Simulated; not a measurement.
Entries from a set of simulations; values are calculated unless marked as measured.

```xyz
6
Lattice="2.465 0.000 0.000 -1.233 2.135 0.000 0.000 0.000 43.483" Properties=species:S:1:pos:R:3 subject="The 3-layer graphene (AB) between two gates" method="plane-wave DFT, PBE-D3(BJ), built-in PAW (and 2 further levels or steps)" program="unnamed code" settings_of_one_run="cutoff 420 eV, 66×66×1 k-mesh, Fermi-Dirac occupations, smearing width 0.02585 eV, 3 layers, stack 3-layer graphene (AB), gates two, opposite, displacement field 0, distance from the layer to a gate 4 Å" cost="8 runs, 18 min in all on 4 threads of Arm Neoverse V1, shared host (the runs of this entry)" notes="The program’s warnings: xc potential rough in thin density." gap_with_uncharged_gates="none" electrostatic_distance_between_the_gates="7.36 Å" geometric_distance_between_the_gates="14.8 Å" gap_at_4p34_v_nm="none"
C     1.233    0.712   18.350
C     0.000    1.423   18.350
C     0.000    0.000   21.741
C     1.233    0.712   21.741
C     1.233    0.712   25.132
C     0.000    1.423   25.133
```

[Logs are printed without paths, hosts, clocks, repeated set-up lines and the standing remarks that a program may print on its own settings, such as how far it seeks lower states.]

[Hosts, paths, dates, database ids (printed as entryN), source tags and the programs' standing remarks are cut or masked in the printed files.]

[Maps of the electrostatic potential energy from the program leave out the sawtooth potential of an applied field or a dipole correction, so their vacuum need not be flat; planar profiles and work functions include it.]
